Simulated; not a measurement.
# 1T-ZnBr2 monolayer in a perpendicular field

What dipole does a perpendicular field induce in the 1T-ZnBr2 monolayer, and does the gap follow? A positive field points along +c.

Program: an electronic-structure code. Level of theory: plane-wave DFT, PBE-D3(BJ), built-in PAW. Results are calculated unless marked as measured.

### Step 1. Starting point

The cell holds 3 atoms: 2 Br and 1 Zn. Cell: a = 3.315 Å, b = 3.315 Å, c = 36.627 Å, α = 90.0°, β = 90.0°, γ = 120.0°. Vacuum lies along c.

As a file:

```cif
data_structure
_symmetry_space_group_name_H-M 'P 1'
_symmetry_Int_Tables_number 1
_cell_length_a 3.3146
_cell_length_b 3.3146
_cell_length_c 36.6266
_cell_angle_alpha 90.000
_cell_angle_beta 90.000
_cell_angle_gamma 120.000
_cell_volume 348.49
loop_
_atom_site_label
_atom_site_type_symbol
_atom_site_fract_x
_atom_site_fract_y
_atom_site_fract_z
_atom_site_occupancy
Br1 Br 0.66667 0.33333 0.46141 1
Zn2 Zn 0.00000 0.00000 0.50000 1
Br3 Br 0.33333 0.66667 0.53859 1
```

### Step 2. Relaxing the slab

The starting cell is a guess, so the in-plane lattice and the atoms are relaxed first, with the slab cut off from its images along the normal.

File input.yaml:

```yaml
crystal:
  lattice:
    - [3.314594, 0.0, 0.0]
    - [-1.657297, 2.8705226072, 0.0]
    - [0.0, 0.0, 36.6266327694]
  atoms:
    - { symbol: Br, position: [0.6666666667, 0.3333333333, 0.461412877] }
    - { symbol: Zn, position: [0.0, 0.0, 0.5] }
    - { symbol: Br, position: [0.3333333333, 0.6666666667, 0.538587123] }
  periodic: [true, true, false]
kpoints:
  mp_grid: { grid: [12, 12, 1] }
hamiltonian:
  xc: pbe
  dispersion: d3bj
scf:
  occupations: { method: fermi_dirac, width: 0.05 }
  convergence: { dr2_threshold: 1.0e-09 }
relax:
  f_tol: 0.004
  max_steps: 90
  cell: {}
output:
  write_potential: true
  write_density: true
  volumetric_format: npy
```

Started as:

```bash
$ dft run input.yaml --threads 2 --pin off --max-ram 3072MiB --backend cpu --events-out ev --progress --plain --runs-dir out
```

Numbers of over 12 decimals in the logs are rounded to 6 here.

The log of the run:

```text
Warning: relax.cell: scf.convergence.dr2_threshold = 1e-9 eV is looser than the 1.82345870707e-10 eV advised for a relaxation that steers and ends on the stress (1e-10 eV for each atom of the cell: 3, times the square of relax.cell.stress_2d_tol = 0.05 N/m over 12.8 Å (the atoms' height at the walk's start and 5 Å past either face), 3.898e-2 GPa, over a crystal's default 0.05). What an SCF threshold leaves in a stress goes as its square root, and in the free energy as the threshold itself, and one threshold admits the most on a small cell: [figures from the program's tests cut] Set scf.convergence.dr2_threshold to 1.82345870707e-10 eV or tighter. [rest of the remark cut]
Engine: dft, x86_64-unknown-linux-gnu
Pseudopotentials: kind: paw
Pseudopotential: Br, paw, valence charge 7, recommended cutoff 420 eV (normal), Br.paw
Pseudopotential: Zn, paw, valence charge 12, recommended cutoff 420 eV (normal), Zn.paw
Functional definition: PBE
  parameter kappa = 0.804
  parameter beta = 0.066725
  exchange = pbe_x(kappa = kappa, mu = beta*pi^2/3)
  correlation = pbe_c(beta = beta)
Crystal: 3 atoms, lattice volume = 348.488 Å³
Basis set: ecut = 420 eV, 6939 PW (Γ), exchange–correlation on 48×48×500 points (8 copies of the dense FFT grid, shifted against one another)
Bands: 17, of which v1, the nominal top of the filled ones, is band 13 counted from 1 (12 counted from 0)
Symmetry: 12 space group operations
Space group: P-3m1 (ITA 164), of the structure as read, at distance tolerance 7.0e-5 Å
k-points: 19 of 144
Non-local potential: Br, projectors of the file, l = 0: 2, l = 1: 2, l = 2: 2
Non-local potential: Zn, projectors of the file, l = 0: 2, l = 1: 2, l = 2: 3, l = 3: 1
PAW form: soft (Blöchl's): semilocal exchange-correlation on the pseudo side does not see the compensation charge
PAW one-centre angular grid: Br, 110 points (default); XC on 64 Gauss nodes
PAW one-centre angular grid: Zn, 590 points (default); XC on 64 Gauss nodes
Initial density: superposition of atomic densities (neutral atoms: chi_scale 0, normalization atom), corrected by the library's trained network
Initial wavefunctions: pseudopotential atomic-orbital guess
Functional: x = pbe(κ = 0.804, μ = 0.219515), c = pbe(β = 0.066725)
SCF iter   1: F=—  HF=-8887.094506 eV  |F-HF|=—  |Δ(HF+E_count)|=         —  Δρ=1.14e-3  dr2=7.61e-3  ethr=1.77e-3  ⟨swp⟩=19.3  Hψ=3947  notcnv=0
preconditioner: auto → Resta (q_TF=auto, 1.770 Å⁻¹)  ε∞=1.7  [insulator: Δε(μ)=3.401 eV  Ē_g=12.464 eV  σ=0.050 eV  W_gap=1.00  n_scr=20 (ndim 8)  ℏωp=10.1 eV  f_vac=0.810  D(μ)=0.00/eV (n_scr^D=0)  ε∞_Penn≈1.7  vacuum switching on, ρ_ref=1.1e-2 e/Å³]
SCF iter   2: F=—  HF=-8887.094650 eV  |F-HF|=—  |Δ(HF+E_count)|=   1.44e-4  Δρ=4.29e-4  dr2=1.04e-3  ethr=2.93e-5  ⟨swp⟩=3.5  Hψ=1082  notcnv=0
SCF iter   3: F=—  HF=-8887.094647 eV  |F-HF|=—  |Δ(HF+E_count)|=   3.54e-6  Δρ=2.80e-4  dr2=2.33e-4  ethr=3.98e-6  ⟨swp⟩=2.7  Hψ=690  notcnv=0
SCF iter   4: F=—  HF=-8887.094843 eV  |F-HF|=—  |Δ(HF+E_count)|=   1.96e-4  Δρ=1.03e-4  dr2=3.11e-5  ethr=8.98e-7  ⟨swp⟩=3.1  Hψ=801  notcnv=0  defer=1
SCF iter   5: F=—  HF=-8887.094895 eV  |F-HF|=—  |Δ(HF+E_count)|=   5.21e-5  Δρ=3.86e-5  dr2=2.90e-6  ethr=1.20e-7  ⟨swp⟩=3.2  Hψ=807  notcnv=0
SCF iter   6: F=—  HF=-8887.094840 eV  |F-HF|=—  |Δ(HF+E_count)|=   5.52e-5  Δρ=6.27e-6  dr2=9.77e-8  ethr=1.12e-8  ⟨swp⟩=2.8  Hψ=685  notcnv=0
SCF iter   7: F=—  HF=-8887.094840 eV  |F-HF|=—  |Δ(HF+E_count)|=   1.32e-7  Δρ=1.01e-6  dr2=2.56e-9  ethr=3.76e-10  ⟨swp⟩=3.5  Hψ=843  notcnv=0
SCF iter   8: F=-8887.094840 eV  HF=-8887.094840 eV  |F-HF|=5.55e-10  |Δ(HF+E_count)|=   9.46e-9  Δρ=5.83e-7  dr2=5.67e-10  ethr=3.85e-12  ⟨swp⟩=12.5  Hψ=3016  notcnv=0
SCF 1 converged in 8 iterations: F = -8887.094840 eV  dr2 = 5.67e-10
  greatest PAW one-centre occupation: 0.990 electrons in one spin orbital (limit 2), on the Zn atom at site 1 (counted from 0), in its partial waves of l = 2
relax step   1: F+E_penalty+E_count = -8887.09483979 eV  Δ(F+E_penalty+E_count) = +0.000e0 eV  max|allowed force component| = 2.765e0 eV/Å  Δτ_max = 0.0000 Å  P = +18.409 N/m  Ω = 348.488 Å³  fix = [c, alpha, beta]  reactions: c +0.000 N/m  (8 SCF iters, accepted)
Crystal: 3 atoms, lattice volume = 383.504 Å³
Basis set: ecut = 420 eV, 7485 PW (Γ), exchange–correlation on 48×48×500 points (8 copies of the dense FFT grid, shifted against one another)
Initial density: handed on by an earlier stage of this run
Initial wavefunctions: those handed on with the density
iter 1 solved again at ethr=1.71e-4 eV; its pass at ethr=3.10e-3 eV (dr2=4.44e-2 eV) is discarded
SCF iter   1: F=—  HF=-8888.175915 eV  |F-HF|=—  |Δ(HF+E_count)|=         —  Δρ=2.43e-3  dr2=4.40e-2  ethr=1.71e-4  ⟨swp⟩=2.7  Hψ=3276  notcnv=0
preconditioner: auto → Resta (q_TF=auto, 1.742 Å⁻¹)  ε∞=1.7  [insulator: Δε(μ)=3.271 eV  Ē_g=11.816 eV  σ=0.050 eV  W_gap=1.00  n_scr=20 (ndim 8)  ℏωp=9.7 eV  f_vac=0.804  D(μ)=0.00/eV (n_scr^D=0)  ε∞_Penn≈1.7  vacuum switching on, ρ_ref=1.0e-2 e/Å³]
SCF iter   2: F=—  HF=-8888.166840 eV  |F-HF|=—  |Δ(HF+E_count)|=   9.07e-3  Δρ=1.17e-3  dr2=4.78e-3  ethr=1.69e-4  ⟨swp⟩=2.8  Hψ=531  notcnv=0
SCF iter   3: F=—  HF=-8888.166889 eV  |F-HF|=—  |Δ(HF+E_count)|=   4.88e-5  Δρ=4.82e-4  dr2=8.46e-4  ethr=1.84e-5  ⟨swp⟩=2.2  Hψ=617  notcnv=0
SCF iter   4: F=—  HF=-8888.167060 eV  |F-HF|=—  |Δ(HF+E_count)|=   1.71e-4  Δρ=2.88e-4  dr2=1.89e-4  ethr=3.25e-6  ⟨swp⟩=3.2  Hψ=697  notcnv=0
SCF iter   5: F=—  HF=-8888.167026 eV  |F-HF|=—  |Δ(HF+E_count)|=   3.45e-5  Δρ=6.08e-5  dr2=1.03e-5  ethr=7.28e-7  ⟨swp⟩=2.6  Hψ=672  notcnv=0
SCF iter   6: F=—  HF=-8888.167042 eV  |F-HF|=—  |Δ(HF+E_count)|=   1.67e-5  Δρ=1.91e-5  dr2=9.61e-7  ethr=3.97e-8  ⟨swp⟩=3.2  Hψ=789  notcnv=0
SCF iter   7: F=—  HF=-8888.166984 eV  |F-HF|=—  |Δ(HF+E_count)|=   5.86e-5  Δρ=1.65e-6  dr2=1.01e-8  ethr=3.70e-9  ⟨swp⟩=2.4  Hψ=629  notcnv=0
SCF iter   8: F=-8888.166984 eV  HF=-8888.166984 eV  |F-HF|=5.64e-10  |Δ(HF+E_count)|=   9.49e-9  Δρ=4.56e-7  dr2=4.81e-10  ethr=3.85e-12  ⟨swp⟩=12.6  Hψ=3096  notcnv=0
SCF 2 converged in 8 iterations: F = -8888.166984 eV  dr2 = 4.81e-10
relax step   2: F+E_penalty+E_count = -8888.16698384 eV  Δ(F+E_penalty+E_count) = -1.072e0 eV  max|allowed force component| = 5.159e-1 eV/Å  Δτ_max = 0.1182 Å  P = +6.725 N/m  Ω = 383.504 Å³  energy of the carried Pulay correction = -2.957e-3 eV  fix = [c, alpha, beta]  reactions: c +0.000 N/m  (8 SCF iters, accepted)
Crystal: 3 atoms, lattice volume = 419.980 Å³
[...]
relax step   4: F+E_penalty+E_count = -8888.44467008 eV  Δ(F+E_penalty+E_count) = -4.079e-2 eV  max|allowed force component| = 7.391e-2 eV/Å  Δτ_max = 0.0016 Å  P = +0.447 N/m  Ω = 437.860 Å³  energy of the carried Pulay correction = -7.028e-3 eV  fix = [c, alpha, beta]  reactions: c +0.000 N/m  (7 SCF iters, accepted)
[...]
relax step   5: F+E_penalty+E_count = -8888.44626785 eV  Δ(F+E_penalty+E_count) = -1.598e-3 eV  max|allowed force component| = 1.078e-2 eV/Å  Δτ_max = 0.0027 Å  P = +0.033 N/m  Ω = 441.939 Å³  energy of the carried Pulay correction = -7.311e-3 eV  fix = [c, alpha, beta]  reactions: c +0.000 N/m  (7 SCF iters, accepted)
[...]
relax step   6: F+E_penalty+E_count = -8888.44627244 eV  Δ(F+E_penalty+E_count) = -4.590e-6 eV  max|allowed force component| = 7.434e-4 eV/Å  Δτ_max = 0.0011 Å  P = +0.000 N/m  Ω = 442.147 Å³  energy of the carried Pulay correction = -7.326e-3 eV  fix = [c, alpha, beta]  reactions: c +0.000 N/m  (5 SCF iters, accepted)
[...]
relax step   7: F+E_penalty+E_count = -8888.45753532 eV  Δ(F+E_penalty+E_count) = -1.126e-2 eV  max|allowed force component| = 3.862e-3 eV/Å  Δτ_max = 0.0000 Å  P = +0.174 N/m  Ω = 442.147 Å³  fix = [c, alpha, beta]  reactions: c +0.000 N/m  stress off target by 1.74e-1 N/m on what of the cell is left free  SCF on the basis re-selected at this cell (its energy is not comparable with the rows above)  (7 SCF iters)
[...]
relax step   8: F+E_penalty+E_count = -8888.45785732 eV  Δ(F+E_penalty+E_count) = -3.220e-4 eV  max|allowed force component| = 1.822e-3 eV/Å  Δτ_max = 0.0037 Å  P = +0.038 N/m  Ω = 444.389 Å³  energy of the carried Pulay correction = -1.033e-4 eV  fix = [c, alpha, beta]  reactions: c +0.000 N/m  (6 SCF iters, accepted)
Basis set: ecut = 420 eV, 8739 PW (Γ), exchange–correlation on 54×54×500 points (8 copies of the dense FFT grid, shifted against one another)
iter 1 solved again at ethr=7.07e-6 eV; its pass at ethr=3.10e-3 eV (dr2=1.84e-3 eV) is discarded
SCF iter   1: F=—  HF=-8888.456686 eV  |F-HF|=—  |Δ(HF+E_count)|=         —  Δρ=4.57e-5  dr2=2.06e-7  ethr=7.07e-6  ⟨swp⟩=4.1  Hψ=4427  notcnv=0
eigensolver tolerance schedule: the retry pair's looser diagonalisation over-reported the residual by 8911.76 of it (diagonalisation noise at an unbounded share of the residual, at the tolerance the schedule requests for it); recorded, not acted on — ethr = c·dr2/N_el stays at c = 1.0e-1
preconditioner: auto → Resta (q_TF=auto, 1.700 Å⁻¹)  ε∞=1.6  [insulator: Δε(μ)=3.476 eV  Ē_g=11.516 eV  σ=0.050 eV  W_gap=1.00  n_scr=18 (ndim 8)  ℏωp=9.0 eV  f_vac=0.807  D(μ)=0.00/eV (n_scr^D=0)  ε∞_Penn≈1.6  vacuum switching on, ρ_ref=9.6e-3 e/Å³]
SCF iter   2: F=—  HF=-8888.457477 eV  |F-HF|=—  |Δ(HF+E_count)|=   7.91e-4  Δρ=2.33e-5  dr2=8.84e-8  ethr=7.93e-10  ⟨swp⟩=5.5  Hψ=1309  notcnv=0
SCF iter   3: F=—  HF=-8888.457829 eV  |F-HF|=—  |Δ(HF+E_count)|=   3.52e-4  Δρ=8.85e-6  dr2=1.38e-8  ethr=3.40e-10  ⟨swp⟩=2.5  Hψ=570  notcnv=0
SCF iter   4: F=—  HF=-8888.457949 eV  |F-HF|=—  |Δ(HF+E_count)|=   1.20e-4  Δρ=9.03e-7  dr2=8.88e-10  ethr=3.85e-12  ⟨swp⟩=17.1  Hψ=3808  notcnv=0
iter 5 met the thresholds in force, and the SCF goes on: an eigenvalue changes by 2.15 meV, over its tolerance of 1.08 meV (output.eigenvalues, Limitations)
SCF iter   5: F=-8888.457955 eV  HF=-8888.457954 eV  |F-HF|=6.20e-7  |Δ(HF+E_count)|=   4.55e-6  Δρ=2.11e-7  dr2=8.68e-11  ethr=3.41e-12  ⟨swp⟩=10.3  Hψ=2660  notcnv=0
SCF iter   6: F=-8888.457955 eV  HF=-8888.457954 eV  |F-HF|=1.13e-7  |Δ(HF+E_count)|=   5.08e-7  Δρ=6.30e-8  dr2=1.05e-11  ethr=1.00e-12  ⟨swp⟩=8.7  Hψ=2313  notcnv=0
SCF 9 converged in 6 iterations: F = -8888.457955 eV  dr2 = 1.05e-11
relax step   9: F+E_penalty+E_count = -8888.45795458 eV  Δ(F+E_penalty+E_count) = -9.725e-5 eV  max|allowed force component| = 1.867e-3 eV/Å  Δτ_max = 0.0000 Å  P = +0.037 N/m  Ω = 444.389 Å³  fix = [c, alpha, beta]  reactions: c +0.000 N/m  stress off target by 3.72e-2 N/m on what of the cell is left free  SCF on the basis re-selected at this cell (its energy is not comparable with the rows above)  (6 SCF iters)
basis re-selected at this cell: Δ(F+E_penalty+E_count) = -9.725e-5 eV, ΔP = -0.001 N/m vs the last step (what re-selecting the basis moved, of the pressure what is left beyond the Pulay correction that the steps carried, after the strain that the cell walked since its last selection, with what the two solves' SCF thresholds leave and, on support functions, any second-order correction that the steps lacked; it is no measure of the basis error at this ecutwfc). The dense FFT grid was sized anew with the basis: this SCF ran on 27×27×250 points, the steps before it on 25×25×250, so part of this shift can come from that change (see relax.cell in the input reference). [rest of the remark cut]
WARN: The input density's exchange-correlation potential varies sharply where the density is thin. Do not read a vacuum level from v_tot or v_xc, or from such a field of the output density. On a cell that repeats whose density bears no net charge and no dipole along the vacuum's axis use v_es (v_loc + v_h of the components); under efield.dipole_correction with no amplitude use v_es + v_field, which holds any external [...]
SCF converged after 6 iterations
an eigenvalue changed by more than its tolerance at an iteration that met the thresholds in force, so the SCF went on 1 time: the last check found none over its tolerance
Free energy (F): -8888.457955 eV
Harris-Foulkes:  -8888.457954 eV  (|F-HF|=1.13e-7)
Internal energy: -8888.457955 eV  (E = F + TS)
E sigma→0 (E₀):  -8888.457955 eV
Fermi energy:    -5.204069 eV
--- Per-component energies (eV) ---
  E_band       = -309.864415
  E_kinetic    = 396.859116
  E_local      = -41443.349209  (includes V_loc(G=0)·N_el)
  E_nonlocal   = 759.292780
  E_hartree    = 20331.037790
  E_xc         = -664.194180
  E_vxc        = -256.637051  (∫ρ·V_xc dr)
  E_paw        = -6325.915922  (= ΣΔE_a)
  E_vpaw       = -428.105627  (= ΣTr[D̂ρ^β])
  E_aug_tail   = -0.000390  (compensation charges beyond the density's cutoff)
  E_ewald      = 18058.430473
  E_disp       = -0.618413  (pairwise vdW)
  E_smearing   = -0.000000  (= −TS)
  E_closure    = -0.000000  (closes the sum)
  Σ components = -8888.457955   (vs F -8888.457955, Δ=0.00e0)
--- Forces (eV/Å), atoms counted from 1 ---
  atom   1  Br     0.00000000    -0.00000000     0.00186682
  atom   2  Zn     0.00000000     0.00000000     0.00000000
  atom   3  Br     0.00000000     0.00000000    -0.00186682
  max |Σ_I F_I| component: 2.17e-19 eV/Å
--- 2D stress c σ (N/m, compression-positive) ---
        0.037170      -0.000000       0.000000
       -0.000000       0.037170       0.000000
        0.000000       0.000000       0.000000
  P = ½ c Tr σ = 0.0372 N/m
--- Band table (eV; the first three rows and the last of 19) ---
  k-point 0: bands = [... 9 lower, -7.2695, -7.2695, -6.9953, -6.9953, -3.3693, -1.4294 (-1.4294°), -0.3335, -0.2450]
  k-point 1: bands = [... 9 lower, -7.6204, -7.3971, -7.2150, -6.9763, -3.1014, -1.0979 (-1.0979°), -0.2464, -0.2414]
  k-point 2: bands = [... 9 lower, -7.7668, -7.7344, -7.6688, -6.9900, -2.6548, -0.7188 (-0.7188°), -0.1134, 0.0520]
  k-point 18: bands = [... 9 lower, -9.6502, -9.2942, -7.6092, -7.6092, -2.7017, 0.6793, 0.6793, 2.5125]
  ° read free of the cell's end (the report's vacuum.weakly_bound_levels)
--- Relaxed structure (7 steps of the walk, 7 accepted, 2 SCFs on fresh bases) ---
  F+E_penalty+E_count = -8888.45795458 eV   max|allowed force component| = 1.867e-3 eV/Å   (the final SCF, on the basis selected at the relaxed cell)
  cell:  # Å, volume = 444.3887 Å³
    - [3.742982, 0.0, 0]
    - [-1.871491, 3.241517, 0]
    - [0, 0, 36.6266327694]
  atoms:
    - { symbol: Br, position: [0.666667, 0.333333, 0.459233] }
    - { symbol: Zn, position: [0, 0, 0.500000] }
    - { symbol: Br, position: [0.333333, 0.666667, 0.540767] }
```

The job ended after 17 s (2 threads of AMD EPYC 9R45, shared host; peak memory 0.74 GiB).

The steps of the relaxation:

```csv
step,energy less that of the first step (eV),largest force component (eV/Å),volume (Å³)
1,0.0000,2.7651,348.49
2,-1.0721,0.5159,383.50
3,-1.3090,0.3051,419.98
4,-1.3498,0.0739,437.86
5,-1.3514,0.0108,441.94
6,-1.3514,0.0007,442.15
7*,-1.3627,0.0039,442.15
8,-1.3630,0.0018,444.39
9*,-1.3631,0.0019,444.39
```

Relaxation steps marked * repeat the geometry before them on a plane-wave basis chosen anew for their cell, so energy and pressure can jump there.

The run keeps the 12 symmetry operations that it works with, so distortions that break them were not tested.

```csv
cell as run,before,after,change
a (Å),3.315,3.743,+12.9 %
b (Å),3.315,3.743,+12.9 %
```

The atoms that moved most (Å, along periodic axes as changes of fractional coordinates times the final cell, across vacuum about the mean position):

```csv
atom,dx,dy,dz,length
Br3,0.000,0.000,0.080,0.080
Br1,0.000,0.000,-0.080,0.080
```

The relaxed structure:

```xyz
3
Lattice="3.7430 0.0000 0.0000 -1.8715 3.2415 0.0000 0.0000 0.0000 36.6266" Properties=species:S:1:pos:R:3
Br    1.8715    1.0805   16.8201
Zn    0.0000    0.0000   18.3133
Br    0.0000    2.1610   19.8065
```

Numbers from this step:

| Property | Result |
| --- | --- |
| gap on the k-mesh | 3.476 eV |

The lattice constant a goes from 3.315 to 3.743 Å.

[end of part 1 of 2]

[Logs are printed without paths, hosts, clocks, repeated set-up lines and the standing remarks that a program may print on its own settings, such as how far it seeks lower states.]

[Hosts, paths, dates, database ids (printed as entryN), source tags and the programs' standing remarks are cut or masked in the printed files.]

[Maps of the electrostatic potential energy from the program leave out the sawtooth potential of an applied field or a dipole correction, so their vacuum need not be flat; planar profiles and work functions include it.]
